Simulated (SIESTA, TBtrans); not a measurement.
# Transport through 9 layers of MgO(001) between ordered FeCo, Co at both faces (100) leads (relaxed at zero bias, lead layers held), part 2 of 3

Which level of theory is enough for the transmission of 9 layers of MgO(001) between ordered FeCo, Co at both faces (100) leads (relaxed at zero bias, lead layers held)? The current runs along the third cell vector; the first and last atoms are layers of the leads.

SIESTA 5.4.2 and TBtrans 5.4.2; PBE, numerical atomic orbitals (DZP), PseudoDojo norm-conserving files converted to PSML; other levels are named step by step (the session's first sound run).

So far. Step 2 (Relaxing the channel): The path lists 12 of the run's 13 geometries; the energy of the last one is missing from the table. From the first geometry to the last the energy changes by -0.380 eV. Step 3 (Bulk run of the lead): SIESTA lists orbital radii in bohr. The longest on the lead's atoms, 6.58 bohr, is 3.48 Å, so two such orbitals overlap up to 6.96 Å; the nearest atoms of layers two apart are 10.20 Å apart.

## Step 4: Self-consistent junction, 0 V, case PBE, DZP, periodic

This step: PBE, numerical atomic orbitals (DZP), PseudoDojo norm-conserving files converted to PSML; periodic run of the junction (SIESTA 5.4.2).

System of this step: 9 layers of MgO(001) between ordered FeCo, Co at both faces (100) leads as built, then relaxed. The cell holds 35 atoms: 8 Fe, 9 Co, 9 O and 9 Mg. Cell: a = 2.857 Å, b = 2.857 Å, c = 44.296 Å, α = 90.0°, β = 90.0°, γ = 90.0°. Regions: left electrode layer, 6 atoms (3 Fe and 3 Co); scattering region, 23 atoms (2 Fe, 3 Co, 9 O and 9 Mg); right electrode layer, 6 atoms (3 Fe and 3 Co). The structure's axis is c.

The junction runs as a periodic cell, and its Hamiltonian is saved for the transmission.

DEV.fdf reads:

```
SystemLabel DEV
NumberOfAtoms 35
NumberOfSpecies 4
%block ChemicalSpeciesLabel
  1 26 Fe
  2 27 Co
  3 8 O
  4 12 Mg
%endblock ChemicalSpeciesLabel
LatticeConstant 1.0 Ang
%block LatticeVectors
  2.857000 0.000000 0.000000
  0.000000 2.857000 0.000000
  0.000000 0.000000 44.296000
%endblock LatticeVectors
AtomicCoordinatesFormat Ang
%block AtomicCoordinatesAndAtomicSpecies
  0.000000 0.000000 0.714250 1
  1.428500 1.428500 2.142750 2
  0.000000 0.000000 3.571250 1
  1.428500 1.428500 4.999750 2
  0.000000 0.000000 6.428250 1
  1.428500 1.428500 7.856750 2
  -0.000000 -0.000000 9.299799 1
  1.428500 1.428500 10.573073 2
  1.428500 1.428500 12.732969 3
  -0.000000 -0.000000 12.679988 4
  -0.000000 -0.000000 14.880364 3
  1.428500 1.428500 14.890484 4
  1.428500 1.428500 17.068395 3
  0.000000 0.000000 17.073104 4
  0.000000 0.000000 19.256236 3
  1.428500 1.428500 19.262755 4
  1.428500 1.428500 21.443839 3
  0.000000 0.000000 21.451361 4
  -0.000000 -0.000000 23.628298 3
  1.428500 1.428500 23.637003 4
  1.428500 1.428500 25.805291 3
  -0.000000 0.000000 25.817793 4
  -0.000000 -0.000000 27.984281 3
  1.428500 1.428500 27.983247 4
  1.428500 1.428500 30.149522 3
  -0.000000 -0.000000 30.219089 4
  1.428500 1.428500 32.319184 2
  -0.000000 -0.000000 33.587185 1
  1.428500 1.428500 35.060480 2
  0.000000 0.000000 36.439250 1
  1.428500 1.428500 37.867750 2
  0.000000 0.000000 39.296250 1
  1.428500 1.428500 40.724750 2
  0.000000 0.000000 42.153250 1
  1.428500 1.428500 43.581750 2
%endblock AtomicCoordinatesAndAtomicSpecies
%block DM.InitSpin
  1 2.60
  2 1.80
  3 2.60
  4 1.80
  5 2.60
  6 1.80
  7 2.60
  8 1.80
  27 1.80
  28 2.60
  29 1.80
  30 2.60
  31 1.80
  32 2.60
  33 1.80
  34 2.60
  35 1.80
%endblock DM.InitSpin
XC.Functional GGA
XC.Authors PBE
PAO.BasisSize DZP
PAO.EnergyShift 0.01 Ry
PAO.SplitNorm 0.15
Mesh.Cutoff 300 Ry
ElectronicTemperature 300 K
Spin polarized
MaxSCFIterations 200
SCF.MustConverge true
SCF.DM.Tolerance 0.0001
SCF.H.Tolerance 0.001 eV
SCF.Mixer.Method Pulay
SCF.Mixer.Weight 0.05
SCF.Mixer.History 10
WriteMullikenPop 1
%block kgrid.MonkhorstPack
  10 0 0 0.0
  0 10 0 0.0
  0 0 2 0.0
%endblock kgrid.MonkhorstPack
%block TS.Elecs
  Left
  Right
%endblock TS.Elecs
%block TS.Elec.Left
  HS ELEC.TSHS
  DM-init bulk
  chemical-potential Left
  semi-inf-direction -A3
  electrode-position 1
  bulk true
  Eta 0.0001 eV
  Out-of-core false
  tbt.Out-of-core false
%endblock TS.Elec.Left
%block TS.Elec.Right
  HS ELEC.TSHS
  DM-init bulk
  chemical-potential Right
  semi-inf-direction +A3
  electrode-position end -1
  bulk true
  Eta 0.0001 eV
  Out-of-core false
  tbt.Out-of-core false
%endblock TS.Elec.Right
%block TS.ChemPots
  Left
  Right
%endblock TS.ChemPots
%block TS.ChemPot.Left
  mu V/2
  contour.eq
    begin
      C-Left
      T-Left
    end
%endblock TS.ChemPot.Left
%block TS.Contour.C-Left
  part circle
  from -120.0 eV + V/2 to -10 kT + V/2
  points 40
  method g-legendre
%endblock TS.Contour.C-Left
%block TS.Contour.T-Left
  part tail
  from prev to inf
  points 10
  method g-fermi
%endblock TS.Contour.T-Left
%block TS.ChemPot.Right
  mu -V/2
  contour.eq
    begin
      C-Right
      T-Right
    end
%endblock TS.ChemPot.Right
%block TS.Contour.C-Right
  part circle
  from -120.0 eV - V/2 to -10 kT - V/2
  points 40
  method g-legendre
%endblock TS.Contour.C-Right
%block TS.Contour.T-Right
  part tail
  from prev to inf
  points 10
  method g-fermi
%endblock TS.Contour.T-Right
TS.Elecs.Neglect.Principal true
TS.Contours.Eq.Pole 2.5 eV
%block TS.Contours.nEq
  neq
%endblock TS.Contours.nEq
%block TS.Contour.nEq.neq
  part line
  from -|V|/2 - 5 kT to |V|/2 + 5 kT
  delta 0.02 eV
  method mid-rule
%endblock TS.Contour.nEq.neq
Diag.ParallelOverK true
SaveElectrostaticPotential true
DM.UseSaveDM true
SolutionMethod diagon
TS.HS.Save true
```

Run with:

```bash
$ OMP_NUM_THREADS=1 mpirun -n 4 siesta DEV.fdf > periodic.scf0.out
```

Log:

```text
[set-up: chosen lines alone; mixer, timer, moment and ruler lines and repeats of a warning are left out throughout]
                           *  WELCOME TO SIESTA  *
reinit: Reading from file DEV.fdf
reinit: System Label: DEV
Semicore shell(s) with  8 electrons included in the valence for Fe
Semicore shell(s) with  8 electrons included in the valence for Co
Semicore shell(s) with  8 electrons included in the valence for Mg
# WARNING: This information might be incomplete!
siesta: System type = bulk
initatomlists: Number of atoms, orbitals, and projectors:     35   521   495
redata: Spin configuration                          = collinear
redata: Mesh Cutoff                                 =   300.0000 Ry
redata: Max. number of SCF Iter                     =      200
Total number of electrons:   425.000000
siesta: k-grid: Number of k-points = 116
Attempting to read DM from file... Failed...
InitMesh: MESH = 30 x 30 x 480 = 432000
InitMesh: Mesh cutoff (required, used) =   300.000   304.736 Ry
[...]
iscf     Eharris(eV)        E_KS(eV)     FreeEng(eV)     dDmax    Ef(eV) dHmax(eV)
   scf:    1   -82843.515620   -83213.656196   -83213.673681  0.645819 -1.785864100.985202
   scf:    2   -40844.568415   -69695.996524   -69696.057335  0.965345 -3.997492**********
   scf:    3   -73110.450508   -82194.661136   -82194.704345  0.952112 -2.623337359.506007
   scf:    4   -80926.550857   -82161.967116   -82162.011554  0.672258 -2.681594346.643858
   scf:    5   -83438.088036   -83202.920841   -83202.946749  0.665604 -2.778866 95.964355
   scf:    6   -83335.763998   -83277.023420   -83277.035046  0.066332 -3.375949 76.497588
   scf:    7   -83354.876886   -83320.580954   -83320.590891  0.076313 -3.943288 52.658527
   scf:    8   -83358.702826   -83350.943406   -83350.961071  0.108838 -4.452300 11.221742
   scf:    9   -83314.094292   -83341.478459   -83341.501307  0.074445 -4.706680 32.855369
   scf:   10   -83350.257994   -83346.895394   -83346.918222  0.052366 -4.459385 31.668164
   scf:   11   -83343.017171   -83345.970461   -83345.996685  0.039816 -4.228399 36.928863
   scf:   12   -83362.417545   -83356.282872   -83356.304795  0.024149 -4.175582 15.433490
   scf:   13   -83359.441824   -83358.472129   -83358.490192  0.013499 -4.188767  5.488434
   scf:   14   -83358.818488   -83358.721868   -83358.739187  0.005458 -4.161079  1.491547
   scf:   15   -83358.611680   -83358.716567   -83358.733434  0.005198 -4.142311  2.291737
   scf:   16   -83358.740285   -83358.729469   -83358.746219  0.001155 -4.135929  2.172714
   scf:   17   -83358.865822   -83358.817924   -83358.833190  0.019696 -4.115111  2.389924
   scf:   18   -83358.878043   -83358.864880   -83358.879889  0.003403 -4.120442  0.683317
   scf:   19   -83358.895153   -83358.882064   -83358.897186  0.006334 -4.101290  0.309373
   scf:   20   -83358.894479   -83358.888551   -83358.903771  0.002698 -4.098786  0.295425
   scf:   21   -83358.905860   -83358.897515   -83358.912923  0.004815 -4.105484  0.125655
   scf:   22   -83358.903317   -83358.900472   -83358.916033  0.002428 -4.107078  0.067992
   scf:   23   -83358.902575   -83358.901564   -83358.917219  0.001019 -4.105784  0.122634
   scf:   24   -83358.903815   -83358.902679   -83358.918441  0.001198 -4.104872  0.102245
   scf:   25   -83358.905036   -83358.903853   -83358.919751  0.001455 -4.103480  0.059274
   scf:   26   -83358.904520   -83358.904186   -83358.920131  0.000637 -4.103444  0.038008
   scf:   27   -83358.905216   -83358.904673   -83358.920728  0.001578 -4.102414  0.024240
   scf:   28   -83358.904939   -83358.904792   -83358.920928  0.001309 -4.100503  0.012116
   scf:   29   -83358.904805   -83358.904799   -83358.920947  0.000265 -4.099869  0.006573
   scf:   30   -83358.904796   -83358.904798   -83358.920951  0.000099 -4.099894  0.006229
   scf:   31   -83358.904791   -83358.904794   -83358.920959  0.000246 -4.099690  0.005216
   scf:   32   -83358.904780   -83358.904787   -83358.920963  0.000160 -4.099562  0.004324
   scf:   33   -83358.904784   -83358.904786   -83358.920966  0.000084 -4.099654  0.004791
   scf:   34   -83358.904786   -83358.904786   -83358.920971  0.000093 -4.099390  0.002505
   scf:   35   -83358.904779   -83358.904783   -83358.920971  0.000058 -4.099284  0.001299
   scf:   36   -83358.904781   -83358.904782   -83358.920972  0.000032 -4.099201  0.001238
   scf:   37   -83358.904783   -83358.904783   -83358.920972  0.000012 -4.099185  0.001167
   scf:   38   -83358.904785   -83358.904784   -83358.920973  0.000027 -4.099162  0.000615
SCF Convergence by DM+H criterion
max |DM_out - DM_in|         :     0.0000274609
max |H_out - H_in|      (eV) :     0.0006146833
SCF cycle converged after 38 iterations
[...]
siesta: E_KS(eV) =           -83358.9048
[...]
Max    0.385186    constrained
[...]
siesta: Final energy (eV):
siesta:  Band Struct. =  -15275.126255
siesta:       Kinetic =   40286.531791
siesta:       Hartree =  112498.001574
siesta:         Edftu =       0.000000
siesta:       Eso     =       0.000000
siesta:    Ext. field =       0.000000
siesta:         Exch. =  -13045.466645
siesta:         Corr. =    -696.836647
siesta:     Bulk bias =       0.000000
siesta:   Exch.-corr. =  -13742.303292
siesta:  Ion-electron = -267804.025429
siesta:       Ion-ion =   45402.890573
siesta:       Ekinion =       0.000000
siesta: D3 dispersion =       0.000000
siesta:         Total =  -83358.904784
siesta:         Fermi =      -4.099162
[...]
WARNING: BASIS_ENTHALPY and BASIS_HARRIS_ENTHALPY files are deprecated. They will be removed in future releases.
[...]
Job completed
Job completed
```

Elapsed: 18 min, on 4 MPI ranks of Arm Neoverse V2, shared host; peak memory 1.4 GiB.

This step gave:

| Property | Result |
| --- | --- |
| free energy | -83358.9210 eV |
| Fermi energy | -4.099 eV |
| orbitals | 521 |

Mulliken moment by element, in μB:

```
element  atoms   mean  spread (r.m.s.)  least  largest
     Fe      8   2.89             0.04   2.81     2.92
     Co      9   1.70             0.03   1.66     1.73
      O      9   0.01             0.01   0.00     0.02
     Mg      9  -0.01             0.02  -0.06     0.00
```

The atoms farthest from the mean of their element:

```
atom        x, y, z (Å)  Mulliken moment (μB)
 Fe7   0.00, 0.00, 9.30                  2.81
Fe28  0.00, 0.00, 33.59                  2.82
Mg10  0.00, 0.00, 12.68                 -0.06
Mg26  0.00, 0.00, 30.22                 -0.06
 Co8  1.43, 1.43, 10.57                  1.66
 Co6   1.43, 1.43, 7.86                  1.66
 Co2   1.43, 1.43, 2.14                  1.73
Co33  1.43, 1.43, 40.72                  1.73
```

This run is periodic; the leads' self-energies come in only at the next step.

## Step 5: Transmission at zero bias, case PBE, DZP, periodic

This step: PBE, numerical atomic orbitals (DZP), PseudoDojo norm-conserving files converted to PSML; Hamiltonian of the periodic cell between leads' self-energies (TBtrans 5.4.2).

T(E) comes from the Green function of the saved Hamiltonian with both leads attached, energy by energy.

TBT.fdf reads:

```
TS.Voltage 0 eV
TBT.HS DEV.TSHS
%block TBT.k
  18 0 0 0.0
  0 18 0 0.0
  0 0 1 0.0
%endblock TBT.k
%block TBT.Contour.line
  from -1.02 eV to 1.02 eV
  delta 0.04 eV
  method mid-rule
%endblock TBT.Contour.line
TBT.T.Bulk true
TBT.DOS.Gf true
TBT.T.Eig 0
TBT.Elecs.Eta 0.0001 eV
%include DEV.fdf
```

Run with:

```bash
$ OMP_NUM_THREADS=1 mpirun -n 4 tbtrans TBT.fdf > periodic.tbt0.out
```

Log:

```text
[set-up: chosen lines alone; mixer, timer, moment and ruler lines and repeats of a warning are left out throughout]
                           *  WELCOME TO TBtrans  *
reinit: Reading from file TBT.fdf
reinit: System Label: DEV
tbt: Number of transport k-points = 164
tbt: Electronic temperature (reference)             =  300.0000 K
tbt: No applied bias
tbt:           >> Electrodes <<
tbt: >> Left
tbt:   Chemical shift                               =    0.000000 eV
tbt:   Electronic temperature                       =  300.000000 K
tbt:   Electrode self-energy imaginary Eta          =  0.1000E-03 eV
tbt: >> Right
tbt:   Chemical shift                               =    0.000000 eV
tbt:   Electronic temperature                       =  300.000000 K
tbt:   Electrode self-energy imaginary Eta          =  0.1000E-03 eV
ts:              >> TBtrans contour <<
 Left principal cell is perfect!
 Right principal cell is perfect!
Region (23): [A]-device
  [ 7 -- 29 ]
  [ 1 -- 6 ]
  [ 30 -- 35 ]
  [ 26 -- 29 ]
Region (5): [TRI] device region
tbt: [memory] sum of electrode and sparse: 12.371 MB
tbt: Estimated file size of DEV.TBT_UP.nc: 16.731 MB
[...]
Currents (ensure entire Fermi function window):
Left -> Right, V [V] / I [A]:  0.00000     V /  0.00000     A
Left -> Right, V [V] / P [W]:  0.00000     V /  0.00000     W
[...]
tbt: Estimated file size of DEV.TBT_DN.nc: 16.731 MB
[...]
Currents (ensure entire Fermi function window):
Left -> Right, V [V] / I [A]:  0.00000     V /  0.00000     A
Left -> Right, V [V] / P [W]:  0.00000     V /  0.00000     W
```

The job ended after 9.3 min (4 MPI ranks; peak memory 0.33 GiB).

This step gave:

```
transmission of spin up   : 7.26e-7
transmission of spin down : 3.36e-10
open channels, spin up    : 1.157
open channels, spin down  : 0.7736
conductance               : 3.70e-7 G₀
conductance per area      : 3.51e8 S/m²
thermopower               : -15.18 μV/K
```

Each spin. The transmission by energy, zero at the Fermi level:

```csv
energy (eV),up,down
-1.000,6.0e-8,6.1e-9
-0.920,6.4e-8,5.7e-9
-0.800,2.1e-7,2.9e-9
-0.720,2.5e-7,6.7e-9
-0.600,2.7e-7,5.5e-10
-0.520,3.0e-7,5.9e-10
-0.440,3.4e-7,1.7e-10
-0.320,4.1e-7,5.2e-12
-0.240,4.7e-7,6.0e-12
-0.160,5.4e-7,4.2e-11
-0.040,6.7e-7,2.7e-10
0.000,7.3e-7,3.4e-10
0.040,7.8e-7,4.6e-8
0.160,9.9e-7,6.2e-10
0.240,1.2e-6,7.9e-10
0.320,1.4e-6,1.0e-9
0.440,1.7e-6,1.4e-9
0.520,2.0e-6,1.1e-8
0.600,2.4e-6,4.5e-9
0.720,2.9e-6,8.4e-9
0.800,3.2e-6,2.9e-8
0.920,3.6e-6,1.7e-8
1.000,3.8e-6,4.8e-8
```

At the mean Fermi level; k in fractions of b1, b2. Transmission by k, spin up, the first 40 of 164 rows:

```
      k1       k2    weight         t
 -0.4444        0  0.006173  1.13e-10
 -0.3889        0  0.006173  2.15e-11
 -0.3333        0  0.006173  7.14e-13
 -0.2778        0  0.006173  4.80e-13
 -0.2222        0  0.006173  8.29e-11
 -0.1667        0  0.006173   5.64e-8
 -0.1111        0  0.006173   2.18e-6
-0.05556        0  0.006173   2.65e-5
       0        0  0.003086   6.61e-5
     0.5        0  0.003086  2.39e-18
 -0.4444  0.05556  0.006173  4.56e-11
 -0.3889  0.05556  0.006173  2.43e-12
 -0.3333  0.05556  0.006173  1.02e-11
 -0.2778  0.05556  0.006173  7.89e-12
 -0.2222  0.05556  0.006173  5.82e-12
 -0.1667  0.05556  0.006173   4.13e-8
 -0.1111  0.05556  0.006173   1.09e-6
-0.05556  0.05556  0.006173   1.10e-5
       0  0.05556  0.006173   2.65e-5
 0.05556  0.05556  0.006173   1.10e-5
  0.1111  0.05556  0.006173   1.09e-6
  0.1667  0.05556  0.006173   4.13e-8
  0.2222  0.05556  0.006173  5.82e-12
  0.2778  0.05556  0.006173  7.89e-12
  0.3333  0.05556  0.006173  1.02e-11
  0.3889  0.05556  0.006173  2.43e-12
  0.4444  0.05556  0.006173  4.56e-11
     0.5  0.05556  0.006173  6.73e-11
 -0.4444   0.1111  0.006173  4.05e-11
 -0.3889   0.1111  0.006173  2.05e-12
 -0.3333   0.1111  0.006173  9.69e-11
 -0.2778   0.1111  0.006173  3.77e-11
 -0.2222   0.1111  0.006173  7.61e-11
 -0.1667   0.1111  0.006173   1.07e-8
 -0.1111   0.1111  0.006173   2.00e-7
-0.05556   0.1111  0.006173   1.09e-6
       0   0.1111  0.006173   2.18e-6
 0.05556   0.1111  0.006173   1.09e-6
  0.1111   0.1111  0.006173   2.00e-7
  0.1667   0.1111  0.006173   1.07e-8
```

Mulliken DOS an atom, spin up over height of the atomic layer and energy from the Fermi level.

log10 of the mean of each cell in states/eV; the least values stand at a floor. Values, 12 rows by 14 columns:
```
 0.1 -0.9 -1.6 -2.5 -4.2 -3.8 -5.5 -4.2 -3.8 -2.6 -1.7 -0.9 -0.9 -0.9
 0.0 -0.9 -1.7 -2.5 -4.0 -3.9 -5.5 -4.2 -3.8 -2.6 -1.7 -0.8 -0.9 -0.9
-0.2 -0.9 -1.7 -2.6 -3.8 -4.0 -5.5 -4.3 -3.5 -2.6 -1.4 -0.4 -0.5 -0.7
-0.3 -1.0 -1.7 -2.6 -3.8 -4.2 -5.4 -4.3 -3.8 -2.6 -1.7 -0.8 -0.9 -0.8
-0.4 -1.0 -1.8 -2.7 -3.8 -4.4 -5.2 -4.3 -3.8 -2.6 -1.7 -0.8 -0.9 -0.8
-0.3 -0.9 -1.8 -2.7 -3.7 -4.6 -5.1 -4.4 -3.8 -2.6 -1.7 -0.8 -0.9 -0.8
-0.2 -0.9 -1.8 -2.7 -3.7 -4.8 -5.0 -4.4 -3.8 -2.6 -1.7 -0.8 -0.9 -0.8
-0.2 -0.8 -1.8 -2.7 -3.7 -5.0 -5.0 -4.5 -3.8 -2.7 -1.7 -0.7 -0.9 -0.8
-0.2 -0.7 -1.8 -2.7 -3.7 -5.2 -5.0 -4.6 -3.8 -2.7 -1.7 -0.7 -0.8 -0.8
-0.1 -0.6 -1.8 -2.7 -3.7 -5.3 -5.0 -4.6 -3.8 -2.7 -1.7 -0.6 -0.7 -0.8
 0.1  0.0 -1.5 -2.5 -3.8 -5.0 -5.1 -4.6 -3.9 -2.5 -1.5  0.0 -0.1 -0.3
 0.2  0.2 -1.3 -2.4 -3.7 -5.2 -5.2 -4.9 -3.8 -2.4 -1.3  0.2  0.0 -0.1
```
Columns: height of the atomic layer (Å) from 9.30 to 35.1 (not evenly spaced); rows upwards: energy from the Fermi level (eV) from -1 to 1.

At the mean Fermi level; k in fractions of b1, b2. Transmission by k, spin down, the first 40 of 164 rows:

```csv
k1,k2,weight,t
-0.4444,0,0.006173,1.78e-12
-0.3889,0,0.006173,3.12e-11
-0.3333,0,0.006173,3.36e-10
-0.2778,0,0.006173,9.42e-16
-0.2222,0,0.006173,3.94e-15
-0.1667,0,0.006173,1.89e-10
-0.1111,0,0.006173,1.70e-8
-0.05556,0,0.006173,7.91e-9
0,0,0.003086,3.18e-13
0.5,0,0.003086,4.80e-13
-0.4444,0.05556,0.006173,1.64e-12
-0.3889,0.05556,0.006173,5.54e-12
-0.3333,0.05556,0.006173,2.31e-11
-0.2778,0.05556,0.006173,2.69e-16
-0.2222,0.05556,0.006173,3.62e-16
-0.1667,0.05556,0.006173,5.97e-11
-0.1111,0.05556,0.006173,5.69e-10
-0.05556,0.05556,0.006173,4.60e-12
0,0.05556,0.006173,7.91e-9
0.05556,0.05556,0.006173,4.60e-12
0.1111,0.05556,0.006173,5.69e-10
0.1667,0.05556,0.006173,5.97e-11
0.2222,0.05556,0.006173,3.62e-16
0.2778,0.05556,0.006173,2.69e-16
0.3333,0.05556,0.006173,2.31e-11
0.3889,0.05556,0.006173,5.54e-12
0.4444,0.05556,0.006173,1.64e-12
0.5,0.05556,0.006173,6.24e-13
-0.4444,0.1111,0.006173,3.82e-13
-0.3889,0.1111,0.006173,9.63e-13
-0.3333,0.1111,0.006173,2.68e-14
-0.2778,0.1111,0.006173,1.31e-16
-0.2222,0.1111,0.006173,2.18e-16
-0.1667,0.1111,0.006173,1.07e-11
-0.1111,0.1111,0.006173,3.71e-11
-0.05556,0.1111,0.006173,5.69e-10
0,0.1111,0.006173,1.70e-8
0.05556,0.1111,0.006173,5.69e-10
0.1111,0.1111,0.006173,3.71e-11
0.1667,0.1111,0.006173,1.07e-11
```

Mulliken DOS an atom, spin down over height of the atomic layer and energy from the Fermi level.

log10 of the mean of each cell in states/eV; the least values stand at a floor. Values, 12 rows by 14 columns:
```
 1.3  0.6 -1.4 -2.3 -4.1 -4.1 -4.1 -4.1 -4.1 -3.0 -2.2 -0.2  0.1  0.1
 0.3 -0.1 -2.1 -2.9 -4.1 -4.1 -4.1 -4.1 -4.1 -3.1 -2.3 -0.3  0.0  0.4
 0.2 -0.3 -2.3 -3.1 -4.1 -4.1 -4.1 -4.1 -4.1 -3.2 -2.2 -0.3  0.0  0.4
-0.1 -0.5 -2.6 -3.3 -4.1 -4.1 -4.1 -4.1 -4.1 -3.4 -2.4 -0.5 -0.3 -0.1
-0.5 -0.7 -2.9 -3.7 -4.1 -4.1 -4.1 -4.1 -4.1 -3.8 -2.8 -0.7 -0.6 -0.4
-0.1  1.0 -0.6 -1.6 -2.8 -4.1 -4.1 -4.1 -4.1 -4.1 -3.4 -1.0 -1.1 -0.7
-1.4 -1.3 -4.1 -4.1 -4.1 -4.1 -4.1 -4.1 -4.1 -4.1 -4.0 -1.3 -1.6 -1.0
-1.8 -1.5 -4.1 -4.1 -4.1 -4.1 -4.1 -4.1 -4.1 -4.1 -3.2 -1.5 -1.9 -1.3
-0.8  0.1 -1.6 -2.8 -3.9 -4.1 -4.1 -4.1 -4.1 -3.4 -1.6  0.3 -0.4  0.3
-0.8 -0.3 -1.9 -3.5 -4.0 -4.1 -4.1 -4.1 -4.1 -3.7 -2.2 -0.6 -1.0 -0.9
-0.7 -0.2 -1.9 -3.5 -3.9 -4.1 -4.1 -4.1 -4.0 -3.5 -2.0 -0.3 -0.7 -0.5
-0.5 -0.3 -1.8 -3.5 -3.9 -4.1 -4.1 -4.1 -3.9 -3.3 -1.7 -0.3 -0.5 -0.4
```
Columns: height of the atomic layer (Å) from 9.30 to 35.1 (not evenly spaced); rows upwards: energy from the Fermi level (eV) from -1 to 1.

Each spin. Table of open channels of the lead by energy, zero at the Fermi level:

```
energy (eV)     up   down
     -1.000   1.20  0.986
     -0.920  0.987  0.863
     -0.880  0.947  0.838
     -0.800  0.928  0.875
     -0.720  0.941  0.567
     -0.640  0.966  0.283
     -0.600  0.978  0.210
     -0.520  0.978  0.173
     -0.440   1.00  0.160
     -0.360   1.07  0.213
     -0.320   1.09  0.194
     -0.240   1.11  0.299
     -0.160   1.10  0.373
     -0.120   1.14  0.447
     -0.040   1.13  0.595
      0.000   1.16  0.774
      0.040   1.16  0.866
      0.120   1.17   1.34
      0.160   1.14   1.79
      0.240   1.19   2.01
      0.320   1.17   2.26
      0.360   1.19   2.34
      0.440   1.24   2.45
      0.520   1.22   2.43
      0.600   1.23   2.44
      0.640   1.24   2.31
      0.720   1.23   2.22
      0.800   1.23   2.32
      0.880   1.21   2.00
      0.920   1.21   1.78
      1.000   1.23   1.66
```

The conductance is 3.7e-7 G0. The thermopower is negative, since T(E) rises through the Fermi level. By hand: With G0 = 2e²/h = 77.48 µS, G = 3.7e-7 × 77.48 µS = 2.9e-5 µS, a resistance of 34.9 GΩ a cell. Mott's formula S = −(π²k²T/3e) d ln T/dE has the factor 7.33 µV/K × eV at 300 K; T(−0.05 eV) = 6.62e-7 and T(+0.05 eV) = 8.33e-7 give a slope of 2.29 per eV and S ≈ -16.8 µV/K, against -15.2 from the full integral. Per area that is a resistance of 2848 Ω µm². The largest transmission for spin up lies at normal incidence, 6.6e-5. The largest transmission for spin down lies at k = (-0.11, 0.00), 1.7e-8.

(Part 2 of 3 ends here.)

[Logs are printed without paths, hosts, clocks, repeated set-up lines and the standing remarks that a program may print on its own settings, such as how far it seeks lower states.]

[Hosts, paths, dates, database ids (printed as entryN), source tags and the programs' standing remarks are cut or masked in the printed files.]

[The hand estimate by Mott's formula is printed only where it lies within 25 % of the full integral.]
